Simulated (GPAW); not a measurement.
**Li/W(110): work function by functional and basis**

How far do functional and basis move the work function of Li/W(110)?

Program: GPAW 26.7.0. Level of theory: GPAW, PAW setups; slab in vacuum, relaxation, in the first sound run; inputs show where later runs differ. Results are calculated unless marked as measured.

This is a report of a sequence of runs, with most program output left out.

## Step 1: The starting structure

The cell holds 5 atoms: 4 W and 1 Li. Its edges and angles: a = 2.737 Å, b = 2.737 Å, c = 25.306 Å, α = 90.0°, β = 90.0°, γ = 70.5°. Vacuum lies along c.

## Step 2: Relaxation

The atoms are relaxed first, since the surface dipole, and with it the work function, follows the positions of the outer layers. The lowest 2 atoms are held at bulk positions and keep their forces.

run.py reads:

```python
import json
import numpy as np
from ase import Atoms
from ase.constraints import FixAtoms
from ase.optimize import BFGS
from gpaw import GPAW, PW

slab = Atoms(
    ['W', 'W', 'W', 'W', 'Li'],
    positions=[
        [0.00000, 0.00000, 8.00000],
        [2.23446, -0.00000, 10.23446],
        [0.00000, 0.00000, 12.46891],
        [2.23446, -0.00000, 14.70337],
        [0.00000, 0.00000, 17.30638]],
    cell=[[2.23446, -1.58, 0.0], [2.23446, 1.58, 0.0], [0.0, 0.0, 25.30638]],
    pbc=[True, True, False])

slab.calc = GPAW(mode=PW(400), xc='PBE', kpts={'size': (12, 12, 1), 'gamma': True},
                 occupations={'name': 'fermi-dirac', 'width': 0.1}, nbands='300%',
                 convergence={'density': 1e-05}, maxiter=200,
                 poissonsolver={'dipolelayer': 'xy'},
                 symmetry={'tolerance': 1e-3, 'extra_ids': [1, 1, 0, 0, 0]}, txt='slab.txt')
result = {}
slab.set_constraint(FixAtoms([0, 1]))
path = []
opt = BFGS(slab, maxstep=0.2)
opt.attach(lambda: path.append((slab.get_potential_energy(), slab.positions.tolist(), slab.get_forces().tolist())))
result['relaxed'] = bool(opt.run(fmax=0.03, steps=40))
result['path'] = path
energy = slab.get_potential_energy()
fermi = slab.calc.get_fermi_level()
v = slab.calc.get_electrostatic_potential().mean((0, 1)) - fermi
n = slab.calc.get_pseudo_density().mean((0, 1))
L = slab.cell[2, 2]
z = np.arange(len(v)) * L / len(v)
low, high = slab.positions[:, 2].min(), slab.positions[:, 2].max()
below, above = np.interp([low - 5.8, high + 5.8], z, v)
slopes = [np.interp(x, z, np.gradient(v, z)) for x in (low - 5.8, high + 5.8)]
eps = np.array([[slab.calc.get_eigenvalues(k, s) for k in range(len(slab.calc.get_ibz_k_points()))]
                for s in range(slab.calc.get_number_of_spins())]) - fermi
top, bottom = eps[eps < 0].max(), eps[eps > 0].min()
dipole = slab.get_dipole_moment()[2]
print(f'energy {energy:.4f} eV, Fermi level {fermi:.4f} eV, dipole {dipole:.5f} e A')
print(f'potential 5.8 A off the faces, from the Fermi level: lower {below:.4f} eV, upper {above:.4f} eV')
print(f'slope of the potential there: lower {slopes[0]:.5f}, upper {slopes[1]:.5f} eV/A')
print(f'nearest levels on the mesh: {top:.4f} and {bottom:.4f} eV')
print('magnetic moment', round(slab.get_magnetic_moment(), 3))
result.update(energy=energy, fermi=fermi, dipole=dipole, below=below, above=above, slopes=slopes, edges=[top, bottom],
              z=z.tolist(), v=v.tolist(), n=n.tolist(), positions=slab.positions.tolist(),
              forces=slab.get_forces(apply_constraint=False).tolist(), moments=slab.get_magnetic_moments().tolist())
json.dump(result, open('result.json', 'w'))
```

Command:

```sh
$ OMP_NUM_THREADS=1 OPENBLAS_NUM_THREADS=1 python run.py
```

The job ended after 64 min (1 thread of Arm Neoverse V1, shared host; peak memory 0.39 GiB).

Relaxation path:

| step | energy less that of the first step (eV) | largest force (eV/Å) |
| --- | --- | --- |
| 1 | 0.0000 | 0.5499 |
| 2 | -0.0087 | 0.5387 |
| 3 | -0.0867 | 0.3240 |
| 4 | -0.0897 | 0.2171 |
| 5 | -0.0916 | 0.2192 |
| 6 | -0.1024 | 0.2713 |
| 7 | -0.1068 | 0.3289 |
| 8 | -0.1163 | 0.3554 |
| 9 | -0.1222 | 0.2267 |
| 10 | -0.1246 | 0.0251 |

The atoms that moved most (Å):

| atom | dx | dy | dz | length |
| --- | --- | --- | --- | --- |
| Li5 | 0.000 | 0.000 | -0.348 | 0.348 |
| W3 | 0.000 | 0.000 | 0.027 | 0.027 |
| W4 | 0.000 | 0.000 | 0.019 | 0.019 |

The relaxed structure:

```
W Li
1.0
     2.23446   -1.58000    0.00000
     2.23446    1.58000    0.00000
     0.00000    0.00000   25.30638
W Li
4 1
Direct
  0.00000 0.00000 0.31613
  0.50000 0.50000 0.40442
  0.00000 0.00000 0.49378
  0.50000 0.50000 0.58177
  0.00000 0.00000 0.67011
```

Numbers from this step:

- dipole along the normal: 0.06383 e·Å
- levels nearest the Fermi level on the mesh: -1.31e-5, 0.006757 eV from the Fermi level
- upper work function: 3.253 eV
- lower work function: 4.886 eV

The electrostatic potential energy of an electron (without an applied field's), less the Fermi level, planar mean oscillates, so the rows of the table below give means over windows of 2.32 Å about each position, cut where the curve ends. Its maxima inside the range that stand out by 2 % of the span (Å: eV): 1.8: 4.89, 9.1: -2.77, 11.4: -2.61, 13.6: -2.64, 16.1: 0.830. Its minima: 8.0: -29.3, 10.2: -29.8, 12.5: -29.5, 14.8: -29.0, 17.0: -3.77.

The electrostatic potential energy of an electron (without an applied field's), less the Fermi level, planar mean by z; means over each step:

z (Å), electrostatic potential energy of an electron (without an applied field's), less the Fermi level, planar mean (eV) and a bar from the least value:
```
     1.16        4.8 ##############################
     3.48        4.9 ##############################
     5.80        3.8 ############################
     8.12      -13.8 #
    10.44      -14.3 
    12.76      -14.2 
    15.08      -12.9 ##
    17.40       -0.7 #####################
    19.72        3.1 ###########################
    22.04        3.3 ###########################
    24.36        3.3 ############################
```

The pseudo valence density, planar mean oscillates, so the rows of the table below give means over windows of 2.32 Å about each position, cut where the curve ends. Its maxima inside the range that stand out by 2 % of the span (Å: e/Å³): 8.0: 1.86, 10.3: 1.78, 12.4: 1.83, 14.8: 1.85. Its minima: 9.1: 0.357, 11.4: 0.339, 13.7: 0.365.

The pseudo valence density, planar mean by z; means over each step:

| z (Å) | pseudo valence density, planar mean (e/Å³) |
| --- | --- |
| 3.48 | 1.2e-4 |
| 5.80 | 0.0334 |
| 8.12 | 0.847 |
| 10.44 | 0.865 |
| 12.76 | 0.870 |
| 15.08 | 0.810 |
| 17.40 | 0.0507 |
| 19.72 | 0.00341 |
| 22.04 | 4.9e-5 |

The relaxation lowered the energy of the cell by 0.125 eV (energies extrapolated to zero smearing; the optimiser's log prints free energies). The largest force left on a free atom is 0.025 eV/Å.

## Step 3: The slab's potential

With the geometry fixed, the planar mean of the potential gives the vacuum level on each side.

This step: GPAW, PAW setups; slab in vacuum (GPAW 26.7.0).

Changes to run.py since step 2:

```diff
@@ -3,4 +3,2 @@
 from ase import Atoms
-from ase.constraints import FixAtoms
-from ase.optimize import BFGS
 from gpaw import GPAW, PW
@@ -12,5 +10,5 @@
         [2.23446, -0.00000, 10.23446],
-        [0.00000, 0.00000, 12.46891],
-        [2.23446, -0.00000, 14.70337],
-        [0.00000, 0.00000, 17.30638]],
+        [0.00000, 0.00000, 12.49588],
+        [2.23446, -0.00000, 14.72243],
+        [0.00000, -0.00000, 16.95815]],
     cell=[[2.23446, -1.58, 0.0], [2.23446, 1.58, 0.0], [0.0, 0.0, 25.30638]],
@@ -22,10 +20,4 @@
                  poissonsolver={'dipolelayer': 'xy'},
-                 symmetry={'tolerance': 1e-3, 'extra_ids': [1, 1, 0, 0, 0]}, txt='slab.txt')
+                 symmetry={'tolerance': 1e-3}, txt='slab.txt')
 result = {}
-slab.set_constraint(FixAtoms([0, 1]))
-path = []
-opt = BFGS(slab, maxstep=0.2)
-opt.attach(lambda: path.append((slab.get_potential_energy(), slab.positions.tolist(), slab.get_forces().tolist())))
-result['relaxed'] = bool(opt.run(fmax=0.03, steps=40))
-result['path'] = path
 energy = slab.get_potential_energy()
```

Wall time 8.7 min (1 thread); peak memory 0.39 GiB.

This step gave:

```
levels nearest the Fermi level on the mesh : -1.53e-5, 0.006758 eV from the Fermi level
```

The electrostatic potential energy of an electron (without an applied field's), less the Fermi level, planar mean oscillates, so the rows of the table below give means over windows of 2.32 Å about each position, cut where the curve ends. Its maxima inside the range that stand out by 2 % of the span (Å: eV): 1.8: 4.89, 9.1: -2.77, 11.4: -2.61, 13.6: -2.64, 16.1: 0.830. Its minima: 8.0: -29.3, 10.2: -29.8, 12.5: -29.5, 14.8: -29.0, 17.0: -3.77.

Electrostatic potential energy of an electron (without an applied field's), less the Fermi level, planar mean against z; means over each step:

z (Å), electrostatic potential energy of an electron (without an applied field's), less the Fermi level, planar mean (eV) and a bar from the least value:
```
     1.16        4.8 ##############################
     3.48        4.9 ##############################
     5.80        3.8 ############################
     8.12      -13.8 #
    10.44      -14.3 
    12.76      -14.2 
    15.08      -12.9 ##
    17.40       -0.7 #####################
    19.72        3.1 ###########################
    22.04        3.3 ###########################
    24.36        3.3 ############################
```

The pseudo valence density, planar mean oscillates, so the rows of the table below give means over windows of 2.32 Å about each position, cut where the curve ends. Its maxima inside the range that stand out by 2 % of the span (Å: e/Å³): 8.0: 1.86, 10.3: 1.78, 12.4: 1.83, 14.8: 1.85. Its minima: 9.1: 0.357, 11.4: 0.339, 13.7: 0.365.

Table of pseudo valence density, planar mean by z; means over each step:

| z (Å) | pseudo valence density, planar mean (e/Å³) |
| --- | --- |
| 3.48 | 1.2e-4 |
| 5.80 | 0.0334 |
| 8.12 | 0.847 |
| 10.44 | 0.865 |
| 12.76 | 0.870 |
| 15.08 | 0.810 |
| 17.40 | 0.0507 |
| 19.72 | 0.00341 |
| 22.04 | 4.9e-5 |

Force by atom:

| atom | x (eV/Å) | y (eV/Å) | z (eV/Å) | size |
| --- | --- | --- | --- | --- |
| W1 | 0.000 | 0.000 | 0.393 | 0.393 |
| W2 | 0.000 | 0.000 | -0.404 | 0.404 |
| W3 | 0.000 | 0.000 | 0.018 | 0.018 |
| W4 | 0.000 | 0.000 | -0.025 | 0.025 |
| Li5 | 0.000 | 0.000 | 0.019 | 0.019 |

The potential is flat to 5.8e-4 eV/Å where it is read, so the vacuum is wide enough.

## Step 4: OptPBE vdW: xc = "optPBE-vdW"

The same geometry under optPBE-vdW, to see how far the functional moves the levels against the vacuum (the van der Waals functionals take revPBE setups).

Changes to run.py since step 3:

```diff
@@ -16,3 +16,3 @@
 
-slab.calc = GPAW(mode=PW(400), xc='PBE', kpts={'size': (12, 12, 1), 'gamma': True},
+slab.calc = GPAW(mode=PW(400), xc='optPBE-vdW', kpts={'size': (12, 12, 1), 'gamma': True},
                  occupations={'name': 'fermi-dirac', 'width': 0.1}, nbands='300%',
```

Elapsed: 8.4 min, on 1 thread; peak memory 0.51 GiB.

This step gave:

```
dipole along the normal                    : 0.06592 e·Å
levels nearest the Fermi level on the mesh : -0.01679, 0.003404 eV from the Fermi level
upper work function                        : 3.362 eV
lower work function                        : 5.049 eV
```

The electrostatic potential energy of an electron (without an applied field's), less the Fermi level, planar mean oscillates, so the rows of the table below give means over windows of 2.32 Å about each position, cut where the curve ends. Its maxima inside the range that stand out by 2 % of the span (Å: eV): 1.8: 5.05, 9.1: -2.85, 11.4: -2.69, 13.6: -2.72, 16.1: 0.780. Its minima: 8.0: -29.2, 10.2: -29.7, 12.5: -29.4, 14.8: -29.0, 17.0: -3.78.

Electrostatic potential energy of an electron (without an applied field's), less the Fermi level, planar mean against z; means over each step:

| z (Å) | electrostatic potential energy of an electron (without an applied field's), less the Fermi level, planar mean (eV) |
| --- | --- |
| 1.16 | 4.98 |
| 3.48 | 5.04 |
| 5.80 | 3.92 |
| 8.12 | -13.8 |
| 10.44 | -14.3 |
| 12.76 | -14.2 |
| 15.08 | -12.9 |
| 17.40 | -0.690 |
| 19.72 | 3.13 |
| 22.04 | 3.36 |
| 24.36 | 3.40 |

The pseudo valence density, planar mean oscillates, so the rows of the table below give means over windows of 2.32 Å about each position, cut where the curve ends. Its maxima inside the range that stand out by 2 % of the span (Å: e/Å³): 8.0: 1.86, 10.3: 1.78, 12.4: 1.84, 14.8: 1.85. Its minima: 9.1: 0.354, 11.4: 0.336, 13.7: 0.362.

Pseudo valence density, planar mean against z; means over each step:

| z (Å) | pseudo valence density, planar mean (e/Å³) |
| --- | --- |
| 3.48 | 1.7e-4 |
| 5.80 | 0.0334 |
| 8.12 | 0.847 |
| 10.44 | 0.865 |
| 12.76 | 0.870 |
| 15.08 | 0.810 |
| 17.40 | 0.0507 |
| 19.72 | 0.00348 |
| 22.04 | 7.4e-5 |

Force by atom:

| atom | x (eV/Å) | y (eV/Å) | z (eV/Å) | size |
| --- | --- | --- | --- | --- |
| W1 | 0.000 | 0.000 | 0.098 | 0.098 |
| W2 | 0.000 | 0.000 | -0.388 | 0.388 |
| W3 | 0.000 | 0.000 | -0.001 | 0.001 |
| W4 | 0.000 | 0.000 | 0.214 | 0.214 |
| Li5 | 0.000 | 0.000 | 0.077 | 0.077 |

The upper face's work function is 3.362 eV, against 3.253 eV in the first plane-wave PBE run at this geometry.

## Step 5: Self-consistent run: xc = "revPBE"

The same geometry under revPBE, to see how far the functional moves the levels against the vacuum.

Changes to run.py since step 4:

```diff
@@ -16,3 +16,3 @@
 
-slab.calc = GPAW(mode=PW(400), xc='optPBE-vdW', kpts={'size': (12, 12, 1), 'gamma': True},
+slab.calc = GPAW(mode=PW(400), xc='revPBE', kpts={'size': (12, 12, 1), 'gamma': True},
                  occupations={'name': 'fermi-dirac', 'width': 0.1}, nbands='300%',
```

Elapsed: 8.1 min, on 1 thread; peak memory 0.39 GiB.

Numbers from this step:

* dipole along the normal: 0.06210 e·Å
* levels nearest the Fermi level on the mesh: -0.001554, 0.002357 eV from the Fermi level
* upper work function: 3.185 eV
* lower work function: 4.774 eV

The electrostatic potential energy of an electron (without an applied field's), less the Fermi level, planar mean oscillates, so the rows of the table below give means over windows of 2.32 Å about each position, cut where the curve ends. Its maxima inside the range that stand out by 2 % of the span (Å: eV): 1.8: 4.77, 9.1: -2.84, 11.4: -2.68, 13.6: -2.71, 16.1: 0.744. Its minima: 8.0: -29.4, 10.2: -29.9, 12.5: -29.5, 14.8: -29.1, 17.0: -3.85.

Table of electrostatic potential energy of an electron (without an applied field's), less the Fermi level, planar mean by z; means over each step:

| z (Å) | electrostatic potential energy of an electron (without an applied field's), less the Fermi level, planar mean (eV) |
| --- | --- |
| 1.16 | 4.71 |
| 3.48 | 4.77 |
| 5.80 | 3.73 |
| 8.12 | -13.9 |
| 10.44 | -14.3 |
| 12.76 | -14.3 |
| 15.08 | -13.0 |
| 17.40 | -0.761 |
| 19.72 | 2.99 |
| 22.04 | 3.18 |
| 24.36 | 3.22 |

The upper face's work function is 3.185 eV, against 3.253 eV in the first plane-wave PBE run at this geometry.

## Step 6: Self-consistent run: xc = "RPBE"

The same geometry under RPBE, to see how far the functional moves the levels against the vacuum.

Changes to run.py since step 5:

```diff
@@ -16,3 +16,3 @@
 
-slab.calc = GPAW(mode=PW(400), xc='revPBE', kpts={'size': (12, 12, 1), 'gamma': True},
+slab.calc = GPAW(mode=PW(400), xc='RPBE', kpts={'size': (12, 12, 1), 'gamma': True},
                  occupations={'name': 'fermi-dirac', 'width': 0.1}, nbands='300%',
```

The job ended after 8.5 min (1 thread; peak memory 0.39 GiB).

This step gave:

```yaml
dipole_along_the_normal: 0.06147 e·Å
levels_nearest_the_fermi_level_on_the_mesh: -0.003167, 5.61e-4 eV from the Fermi level
lower_work_function: 4.758 eV
```

The upper face's work function is 3.185 eV, against 3.253 eV in the first plane-wave PBE run at this geometry.

## Step 7: Self-consistent run: xc = "vdW-DF2"

The same geometry under vdW-DF2, to see how far the functional moves the levels against the vacuum (the van der Waals functionals take revPBE setups).

Changes to run.py since step 6:

```diff
@@ -16,3 +16,3 @@
 
-slab.calc = GPAW(mode=PW(400), xc='RPBE', kpts={'size': (12, 12, 1), 'gamma': True},
+slab.calc = GPAW(mode=PW(400), xc='vdW-DF2', kpts={'size': (12, 12, 1), 'gamma': True},
                  occupations={'name': 'fermi-dirac', 'width': 0.1}, nbands='300%',
```

It took 9.1 min on 1 thread; peak memory 0.51 GiB.

This step gave:

| Quantity | Value |
| --- | --- |
| dipole along the normal | 0.06752 e·Å |
| levels nearest the Fermi level on the mesh | -0.007890, 3.38e-4 eV from the Fermi level |
| upper work function | 3.389 eV |
| lower work function | 5.117 eV |

Table of electrostatic potential energy of an electron (without an applied field's), less the Fermi level, planar mean by z:

z (Å), electrostatic potential energy of an electron (without an applied field's), less the Fermi level, planar mean (eV) and a bar from the least value:
```
      0.0        4.3 #############################
      0.5        5.1 ##############################
      1.0        5.1 ##############################
      1.5        5.1 ##############################
      2.0        5.1 ##############################
      2.5        5.1 ##############################
      3.0        5.1 ##############################
      3.5        5.1 ##############################
      4.0        5.1 ##############################
      4.5        5.1 ##############################
      5.0        5.0 ##############################
      5.5        4.9 ##############################
      6.0        4.4 #############################
      6.5        2.9 ############################
      7.0       -1.7 ########################
      7.5      -15.0 #############
      8.0      -29.4 
      8.5      -15.4 ############
      9.0       -3.5 #######################
      9.5       -7.9 ###################
     10.0      -25.8 ###
     10.5      -24.7 ####
     11.0       -7.2 ###################
     11.5       -3.5 #######################
     12.0      -15.7 ############
     12.5      -29.7 
     13.0      -15.4 ############
     13.5       -3.4 #######################
     14.0       -8.0 ###################
     14.5      -25.6 ####
     15.0      -23.6 #####
     15.5       -5.9 #####################
     16.0        0.4 ##########################
     16.5       -0.8 #########################
     17.0       -3.7 ######################
     17.5       -1.2 #########################
     18.0        1.2 ###########################
     18.5        2.4 ############################
     19.0        2.9 ############################
     19.5        3.2 ############################
     20.0        3.3 ############################
     20.5        3.4 ############################
     21.0        3.4 ############################
     21.5        3.4 #############################
     22.0        3.4 #############################
     22.5        3.4 #############################
     23.0        3.4 #############################
     23.5        3.4 #############################
     24.0        3.4 #############################
     24.5        3.4 #############################
     25.0        3.6 #############################
```

The upper face's work function is 3.389 eV, against 3.253 eV in the first plane-wave PBE run at this geometry.

[end of part 1 of 2]

[Logs are printed without paths, hosts, clocks, repeated set-up lines and the standing remarks that a program may print on its own settings, such as how far it seeks lower states.]

[Hosts, paths, dates, database ids (printed as entryN), source tags and the programs' standing remarks are cut or masked in the printed files.]
